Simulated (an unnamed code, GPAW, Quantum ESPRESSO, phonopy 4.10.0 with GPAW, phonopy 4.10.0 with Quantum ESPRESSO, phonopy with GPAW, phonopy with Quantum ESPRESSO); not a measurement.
**LiZnBr3 (Pm-3m): converging finite-displacement phonons**

Wanted: convergence of finite-displacement phonons of LiZnBr3 (Pm-3m).

Calculated with Quantum ESPRESSO 7.5; DFT PBE, scalar-relativistic, plane waves, JTH PAW pseudopotentials (first level).

This is a report of a sequence of runs, with most program output left out.

The structure was built from a prototype and need not be the compound's stable phase.

## (1) Starting point

Symmetry: Pm-3m, No. 221, cubic system. Conventional cell: a = 5.292 Å, b = 5.292 Å, c = 5.292 Å, α = 90.00°, β = 90.00°, γ = 90.00°. Nearest to Li lie 12 Br at 3.74 Å. Nearest to Zn lie 6 Br at 2.65 Å. Nearest to Br lie 2 Zn at 2.65 Å. Farther neighbours and most contacts between anions are not listed.

## (2) A probe with smearing

A cheap run with smearing and empty bands tells whether the crystal has a gap, which sets the smearing width and the k meshes later on.

This step: DFT PBE, scalar-relativistic, plane waves, PAW; PAW set soft_1 (unnamed code).

Input file input.yaml:

```yaml
crystal:
  lattice:
    - [5.292, 0.0, 0.0]
    - [0.0, 5.292, 0.0]
    - [0.0, 0.0, 5.292]
  atoms:
    - { symbol: Li, position: [0.0, 0.0, 0.0] }
    - { symbol: Zn, position: [0.5, 0.5, 0.5] }
    - { symbol: Br, position: [0.5, 0.5, 0.0] }
    - { symbol: Br, position: [0.5, 0.0, 0.5] }
    - { symbol: Br, position: [0.0, 0.5, 0.5] }
kpoints:
  mp_grid: { grid: [4, 4, 4] }
hamiltonian:
  xc: pbe
  pseudopotentials: { kind: paw, paw: { folder: soft_1 } }
scf:
  occupations: { method: gaussian, width: 0.1 }
output:
  forces: true
  stress: true
  eigenvalues: true
```

Command:

```bash
$ dft run input.yaml --threads 4 --pin off --max-ram 9216MiB --backend cpu --events-out ev --progress --plain --runs-dir out
```

The job ended after 1.6 s (4 threads of Arm Neoverse N1, shared host; peak memory 0.42 GiB; 5.4 s of CPU time).

Worked out from the results:

```yaml
pressure: -1.124 GPa
volume_per_atom: 29.64 Å³
gap_on_the_k_mesh: 0.1415 eV
```

A gap of 0.14 eV on this mesh is too small to trust, so smearing is kept; the start stands at -1.1 GPa.

## (3) The level's own cell, Quantum ESPRESSO PBE

A level has its own equilibrium cell, which is sought here; levels that aren't relaxed below take the first one's cell. Plane waves with JTH PAW potentials: the basis doesn't move with the atoms and converges with the cutoff.

This step: DFT PBE, scalar-relativistic, plane waves, JTH PAW pseudopotentials (Quantum ESPRESSO 7.5).

Input file relax.py:

```python
import os
import numpy as np
from ase.io import read, write
from ase.calculators.espresso import Espresso, EspressoProfile
from ase.constraints import FixSymmetry
from ase.optimize import BFGS
from ase.filters import FrechetCellFilter

def calculator(label):
    return Espresso(profile=EspressoProfile(command='mpirun -n 4 pw.x -nk 4', pseudo_dir=os.path.abspath('pseudo')), directory=label,
                    pseudopotentials={'Li': 'Li.upf', 'Zn': 'Zn.upf', 'Br': 'Br.upf'}, kpts=(6, 6, 6),
                    input_data=dict(ecutwfc=68.0, ecutrho=340.0, occupations='smearing', smearing='fd', degauss=0.00735, conv_thr=1e-10,
                                    mixing_beta=0.7, electron_maxstep=200, tprnfor=True, tstress=True))

atoms = read('POSCAR')
atoms.set_constraint(FixSymmetry(atoms, symprec=1e-3))
atoms.calc = calculator('relax')
opt = BFGS(FrechetCellFilter(atoms), trajectory='relax.traj')
if not opt.run(fmax=0.002, steps=80):
    raise RuntimeError('relaxation not converged')
print('cell', atoms.cell.cellpar().round(4), 'volume per atom', round(atoms.get_volume() / len(atoms), 4))
```

Input file POSCAR:

```
Li Zn Br
 1.0000000000000000
     5.2919999999999998    0.0000000000000000    0.0000000000000000
     0.0000000000000000    5.2919999999999998    0.0000000000000000
     0.0000000000000000    0.0000000000000000    5.2919999999999998
 Li  Zn  Br 
   1   1   3
Direct
  0.0000000000000000  0.0000000000000000  0.0000000000000000
  0.5000000000000000  0.5000000000000000  0.5000000000000000
  0.5000000000000000  0.5000000000000000  0.0000000000000000
  0.5000000000000000  0.0000000000000000  0.5000000000000000
  0.0000000000000000  0.5000000000000000  0.5000000000000000
```

Command:

```bash
$ python relax.py
```

Relaxation path:

```tsv
step	energy less that of the first step (eV)	volume (Å³)
1	0.0000	148.20
2	-0.0020	147.93
3	-0.0191	139.88
4	-0.0222	142.01
5	-0.0222	141.90
```

```tsv
conventional cell, symmetrised	before	after	change
a (Å)	5.292	5.216	-1.4 %
b (Å)	5.292	5.216	-1.4 %
c (Å)	5.292	5.216	-1.4 %
volume (Å³/atom)	29.64	28.38	-4.3 %
```

The relaxed structure:

```cif
data_structure
_symmetry_space_group_name_H-M 'P 1'
_symmetry_Int_Tables_number 1
_cell_length_a 5.2158
_cell_length_b 5.2158
_cell_length_c 5.2158
_cell_angle_alpha 90.000
_cell_angle_beta 90.000
_cell_angle_gamma 90.000
_cell_volume 141.90
loop_
_atom_site_label
_atom_site_type_symbol
_atom_site_fract_x
_atom_site_fract_y
_atom_site_fract_z
_atom_site_occupancy
Li1 Li 0.00000 0.00000 0.00000 1
Zn2 Zn 0.50000 0.50000 0.50000 1
Br3 Br 0.50000 0.50000 0.00000 1
Br4 Br 0.50000 0.00000 0.50000 1
Br5 Br 0.00000 0.50000 0.50000 1
```

Worked out from the results:

```
volume per atom : 28.38 Å³
```

The cutoff is raised for this step, since the stress converges more slowly than the forces and a low one would shrink the cell.

## (4) Forces on displaced atoms, Quantum ESPRESSO PBE (own cell)

At the zone centre all cells move alike, so single atoms of the unit cell are moved, by 0.02 Å along the few directions that symmetry leaves unlike. A plane-wave run of another program serves as the yardstick of the series.

Input file forces.py:

```python
import os
import numpy as np
from ase.io import read, write
from ase.calculators.espresso import Espresso, EspressoProfile
from glob import glob

def calculator(label):
    return Espresso(profile=EspressoProfile(command='mpirun -n 4 pw.x -nk 4', pseudo_dir=os.path.abspath('pseudo')), directory=label,
                    pseudopotentials={'Li': 'Li.upf', 'Zn': 'Zn.upf', 'Br': 'Br.upf'}, kpts=(6, 6, 6),
                    input_data=dict(ecutwfc=50.0, ecutrho=250.0, occupations='smearing', smearing='fd', degauss=0.00735, conv_thr=1e-10,
                                    mixing_beta=0.7, electron_maxstep=200, tprnfor=True, tstress=False))

forces = []
for name in sorted(glob('POSCAR-*')):
    atoms = read(name, format='vasp')
    atoms.calc = calculator(name.replace('POSCAR', 'disp'))
    forces.append(atoms.get_forces())
    print(name, 'energy', round(atoms.get_potential_energy(), 6), 'eV  largest force', round(float(abs(forces[-1]).max()), 5), 'eV/A', flush=True)
np.save('forces.npy', np.array(forces))
```

Input file POSCAR:

```
Li Zn Br
 1.0000000000000000
     5.2158419999999994    0.0000000000000000    0.0000000000000000
     0.0000000000000000    5.2158419999999994    0.0000000000000000
     0.0000000000000000    0.0000000000000000    5.2158419999999994
 Li  Zn  Br 
   1   1   3
Direct
  0.0000000000000000  0.0000000000000000  0.0000000000000000
  0.5000000000000000  0.5000000000000000  0.5000000000000000
  0.5000000000000000  0.5000000000000000  0.0000000000000000
  0.5000000000000000  0.0000000000000000  0.5000000000000000
  0.0000000000000000  0.5000000000000000  0.5000000000000000
```

Input file displace.py:

```python
import phonopy
from phonopy.interface.calculator import read_crystal_structure, write_supercells_with_displacements

cell, info = read_crystal_structure('POSCAR', interface_mode='vasp')
ph = phonopy.Phonopy(cell, supercell_matrix=[1, 1, 1], primitive_matrix='P')
ph.generate_displacements(distance=0.02)
write_supercells_with_displacements('vasp', ph.supercell, ph.supercells_with_displacements)
ph.save('phonopy_disp.yaml')
print(len(ph.supercells_with_displacements), 'displaced supercells of', len(ph.supercell), 'atoms')
```

Command:

```bash
$ python displace.py
$ python forces.py
```

The largest force components lie between 0.015 and 0.066 eV/Å. The forces are taken at 50 Ry, well under the cutoff of the relaxation, so they carry a larger basis error.

## (5) Force constants by phonopy, Quantum ESPRESSO PBE (own cell)

Forces over shifts give the constants, symmetry fills in the rest, and the drift of the forces is removed so that the acoustic modes vanish at Γ.

Input file phonons.py:

```python
import numpy as np
import phonopy

ph = phonopy.load('phonopy_disp.yaml', produce_fc=False, is_nac=False)
f = np.load('forces.npy')
ph.forces = f - f.mean(axis=1, keepdims=True)
ph.produce_force_constants()
ph.symmetrize_force_constants()
ph.run_qpoints([[0, 0, 0]])
print('THz', np.round(ph.qpoints.frequencies[0], 3))
ph.set_irreps([0, 0, 0], degeneracy_tolerance=0.05)
ph.show_irreps()
```

Command:

```bash
$ python phonons.py
```

Worked out from the results:

| Item | Value |
| --- | --- |
| highest optical zone-centre mode (no LO-TO term) | 146.1 cm⁻¹ |
| lowest optical zone-centre mode | -177.6 cm⁻¹ |

No LO-TO term; unit eigenvectors of the mass-weighted matrix. The modes at Γ (shares of kinetic energy by element, %) (negative means imaginary):

```tsv
mode	frequency (cm⁻¹)	symmetry	Li %	Zn %	Br %
1	-177.6	T1u	95	0	5
2	-177.6	T1u	95	0	5
3	-177.6	T1u	95	0	5
4	-28.0	T2u	0	0	100
5	-28.0	T2u	0	0	100
6	-28.0	T2u	0	0	100
7	-21.8	T1u	3	67	30
8	-21.8	T1u	3	67	30
9	-21.8	T1u	3	67	30
10	0.0	T1u	2	21	77
11	0.0	T1u	2	21	77
12	0.0	T1u	2	21	77
13	146.1	T1u	1	11	88
14	146.1	T1u	1	11	88
15	146.1	T1u	1	11	88
```

Displacements in mode 1 (-177.6 cm⁻¹), the largest set to 1:
```
Li1  0.00  1.00 -0.28
Zn2  0.00  0.01  0.00
Br3  0.00 -0.05  0.00
Br4  0.00  0.00  0.01
Br5  0.00 -0.05  0.01
```

Displacements in mode 5 (-28.0 cm⁻¹), the largest set to 1:
```
Li1  0.00  0.00  0.00
Zn2  0.00  0.00  0.00
Br3  0.11 -0.38  0.00
Br4 -0.11  0.00  1.00
Br5  0.00  0.38 -1.00
```

The lowest optical mode at Γ is imaginary, 178i cm⁻¹.

## (6) Forces on displaced atoms, shift 0.02 Å

A small shift can drown in the noise of the forces and a large one picks up anharmonic terms, so the shift is scanned. Plane waves don't move with the atoms and converge with the cutoff; the PAW setups add fixed atomic parts.

This step: DFT PBE, scalar-relativistic, plane waves, GPAW PAW setups (GPAW 26.7.0).

Input file forces.py:

```python
import os
import numpy as np
from ase.io import read, write
from gpaw import GPAW, PW, FermiDirac
from glob import glob
from ase.parallel import parprint, world

def calculator(label):
    return GPAW(mode=PW(650), xc='PBE', kpts={'size': (6, 6, 6), 'gamma': True}, occupations=FermiDirac(0.1),
                convergence={'forces': 1e-4, 'density': 1e-7}, maxiter=200, txt=label + '.txt')

forces = []
for name in sorted(glob('POSCAR-*')):
    atoms = read(name, format='vasp')
    atoms.calc = calculator(name.replace('POSCAR', 'disp'))
    forces.append(atoms.get_forces())
    parprint(name, 'energy', round(atoms.get_potential_energy(), 6), 'eV  largest force', round(float(abs(forces[-1]).max()), 5), 'eV/A', flush=True)
if world.rank == 0:
    np.save('forces.npy', np.array(forces))
```

POSCAR is that of step 4.

displace.py is that of step 4.

Command:

```bash
$ python displace.py
$ mpirun -n 4 gpaw python forces.py
```

The largest force components lie between 0.015 and 0.065 eV/Å.

## (7) From forces to phonons, shift 0.02 Å

phonons.py is that of step 5.

Command:

```bash
$ python phonons.py
```

The highest optical mode goes from 146.1 cm⁻¹ in the first run to 145.8 cm⁻¹ in the same cell.

## (8) Side by side: Quantum ESPRESSO PBE JTH PAW 50 (own cell) and GPAW PBE 650, shift 0.02 A

Both runs label their modes, so like is set beside like.

Worked out from the results:

```
root-mean-square difference : 23.17 cm⁻¹
largest difference          : 46.28 cm⁻¹
```

Optical modes, paired by symmetry label. Frequencies side by side, by row:

```tsv
q (reciprocal lattice)	mode	Quantum ESPRESSO PBE JTH PAW 50 (own cell) (cm⁻¹)	GPAW PBE 650, shift 0.02 A (cm⁻¹)
0 0 0	1	-177.6	-177.7
0 0 0	2	-177.6	-177.7
0 0 0	3	-177.6	-177.7
0 0 0	4	-27.96	-25.68
0 0 0	5	-27.96	-25.68
0 0 0	6	-27.96	-25.68
0 0 0	7	-21.77	24.51
0 0 0	8	-21.77	24.51
0 0 0	9	-21.77	24.51
0 0 0	13	146.1	145.8
0 0 0	14	146.1	145.8
0 0 0	15	146.1	145.8
```

The largest difference on the solved modes is 46.3 cm⁻¹, 26 % of the first level's largest frequency in size, on a mode that goes from 22i to 25 cm⁻¹.

## (9) Forces on displaced atoms, shift 0.001 Å

forces.py is that of step 6.

POSCAR is that of step 6.

displace.py, as its differences from that of step 6:

```diff
@@ -5,3 +5,3 @@
 ph = phonopy.Phonopy(cell, supercell_matrix=[1, 1, 1], primitive_matrix='P')
-ph.generate_displacements(distance=0.02)
+ph.generate_displacements(distance=0.001)
 write_supercells_with_displacements('vasp', ph.supercell, ph.supercells_with_displacements)
```

Command:

```bash
$ python displace.py
$ mpirun -n 4 gpaw python forces.py
```

The largest force components lie between 7.6e-4 and 0.0032 eV/Å; forces this small want a tight SCF.

## (10) Force constants by phonopy, shift 0.001 Å

phonons.py is that of step 7.

Command:

```bash
$ python phonons.py
```

The highest optical mode goes from 146.1 cm⁻¹ in the first run to 145.7 cm⁻¹ in the same cell.

## (11) The two compared: Quantum ESPRESSO PBE JTH PAW 50 (own cell) and GPAW PBE 650, shift 0.001 A

Numbers from this step:

| Item | Value |
| --- | --- |
| root-mean-square difference | 22.91 cm⁻¹ |
| largest difference | 45.76 cm⁻¹ |

Optical modes, paired by symmetry label. Frequencies side by side, by row:

```tsv
q (reciprocal lattice)	mode	Quantum ESPRESSO PBE JTH PAW 50 (own cell) (cm⁻¹)	GPAW PBE 650, shift 0.001 A (cm⁻¹)
0 0 0	1	-177.6	-177.7
0 0 0	2	-177.6	-177.7
0 0 0	3	-177.6	-177.7
0 0 0	4	-27.96	-25.7
0 0 0	5	-27.96	-25.7
0 0 0	6	-27.96	-25.7
0 0 0	7	-21.77	23.99
0 0 0	8	-21.77	23.99
0 0 0	9	-21.77	23.99
0 0 0	13	146.1	145.7
0 0 0	14	146.1	145.7
0 0 0	15	146.1	145.7
```

The largest difference on the solved modes is 45.8 cm⁻¹, 26 % of the first level's largest frequency in size, on a mode that goes from 22i to 24 cm⁻¹.

## (12) Forces on displaced atoms, shift 0.005 Å

forces.py is that of step 9.

POSCAR is that of step 9.

displace.py, as its differences from that of step 9:

```diff
@@ -5,3 +5,3 @@
 ph = phonopy.Phonopy(cell, supercell_matrix=[1, 1, 1], primitive_matrix='P')
-ph.generate_displacements(distance=0.001)
+ph.generate_displacements(distance=0.005)
 write_supercells_with_displacements('vasp', ph.supercell, ph.supercells_with_displacements)
```

Command:

```bash
$ python displace.py
$ mpirun -n 4 gpaw python forces.py
```

The largest force components lie between 0.0038 and 0.016 eV/Å; forces this small want a tight SCF.

## (13) From forces to phonons, shift 0.005 Å

phonons.py is that of step 10.

Command:

```bash
$ python phonons.py
```

The highest optical mode goes from 146.1 cm⁻¹ in the first run to 145.7 cm⁻¹ in the same cell.

## (14) Side by side: Quantum ESPRESSO PBE JTH PAW 50 (own cell) and GPAW PBE 650, shift 0.005 A

Worked out from the results:

```
root-mean-square difference : 22.92 cm⁻¹
largest difference          : 45.79 cm⁻¹
```

Optical modes, paired by symmetry label. Frequencies side by side, by row:

```tsv
q (reciprocal lattice)	mode	Quantum ESPRESSO PBE JTH PAW 50 (own cell) (cm⁻¹)	GPAW PBE 650, shift 0.005 A (cm⁻¹)
0 0 0	1	-177.6	-177.7
0 0 0	2	-177.6	-177.7
0 0 0	3	-177.6	-177.7
0 0 0	4	-27.96	-25.7
0 0 0	5	-27.96	-25.7
0 0 0	6	-27.96	-25.7
0 0 0	7	-21.77	24.02
0 0 0	8	-21.77	24.02
0 0 0	9	-21.77	24.02
0 0 0	13	146.1	145.7
0 0 0	14	146.1	145.7
0 0 0	15	146.1	145.7
```

The largest difference on the solved modes is 45.8 cm⁻¹, 26 % of the first level's largest frequency in size, on a mode that goes from 22i to 24 cm⁻¹.

## (15) Forces on displaced atoms, shift 0.05 Å

forces.py is that of step 12.

POSCAR is that of step 12.

displace.py, as its differences from that of step 12:

```diff
@@ -5,3 +5,3 @@
 ph = phonopy.Phonopy(cell, supercell_matrix=[1, 1, 1], primitive_matrix='P')
-ph.generate_displacements(distance=0.005)
+ph.generate_displacements(distance=0.05)
 write_supercells_with_displacements('vasp', ph.supercell, ph.supercells_with_displacements)
```

Command:

```bash
$ python displace.py
$ mpirun -n 4 gpaw python forces.py
```

The largest force components lie between 0.038 and 0.16 eV/Å.

## (16) From forces to phonons, shift 0.05 Å

phonons.py is that of step 13.

Command:

```bash
$ python phonons.py
```

The highest optical mode goes from 146.1 cm⁻¹ in the first run to 146.3 cm⁻¹ in the same cell.

## (17) The two compared: Quantum ESPRESSO PBE JTH PAW 50 (own cell) and GPAW PBE 650, shift 0.05 A

Worked out from the results:

| Quantity | Value |
| --- | --- |
| root-mean-square difference | 24.29 cm⁻¹ |
| largest difference | 48.52 cm⁻¹ |

Optical modes, paired by symmetry label. Frequencies side by side, by row:

```tsv
q (reciprocal lattice)	mode	Quantum ESPRESSO PBE JTH PAW 50 (own cell) (cm⁻¹)	GPAW PBE 650, shift 0.05 A (cm⁻¹)
0 0 0	1	-177.6	-177.6
0 0 0	2	-177.6	-177.6
0 0 0	3	-177.6	-177.6
0 0 0	4	-27.96	-25.58
0 0 0	5	-27.96	-25.58
0 0 0	6	-27.96	-25.58
0 0 0	7	-21.77	26.75
0 0 0	8	-21.77	26.75
0 0 0	9	-21.77	26.75
0 0 0	13	146.1	146.3
0 0 0	14	146.1	146.3
0 0 0	15	146.1	146.3
```

The largest difference on the solved modes is 48.5 cm⁻¹, 27 % of the first level's largest frequency in size, on a mode that goes from 22i to 27 cm⁻¹.

## (18) Displaced cells, shift 0.1 Å

forces.py is that of step 15.

POSCAR is that of step 15.

displace.py, as its differences from that of step 15:

```diff
@@ -5,3 +5,3 @@
 ph = phonopy.Phonopy(cell, supercell_matrix=[1, 1, 1], primitive_matrix='P')
-ph.generate_displacements(distance=0.05)
+ph.generate_displacements(distance=0.1)
 write_supercells_with_displacements('vasp', ph.supercell, ph.supercells_with_displacements)
```

Command:

```bash
$ python displace.py
$ mpirun -n 4 gpaw python forces.py
```

The largest force components lie between 0.076 and 0.33 eV/Å.

## (19) Force constants by phonopy, shift 0.1 Å

phonons.py is that of step 16.

Command:

```bash
$ python phonons.py
```

The highest optical mode goes from 146.1 cm⁻¹ in the first run to 148.3 cm⁻¹ in the same cell.

## (20) Side by side: Quantum ESPRESSO PBE JTH PAW 50 (own cell) and GPAW PBE 650, shift 0.1 A

Numbers from this step:

* root-mean-square difference: 27.59 cm⁻¹
* largest difference: 55.07 cm⁻¹

(Continued in part 2 of 2.)

[Host names and launcher messages were left out of these logs when they were recorded.]

[Logs are printed without paths, hosts, clocks, repeated set-up lines and the standing remarks that a program may print on its own settings, such as how far it seeks lower states.]

[Hosts, paths, dates, database ids (printed as entryN), source tags and the programs' standing remarks are cut or masked in the printed files.]
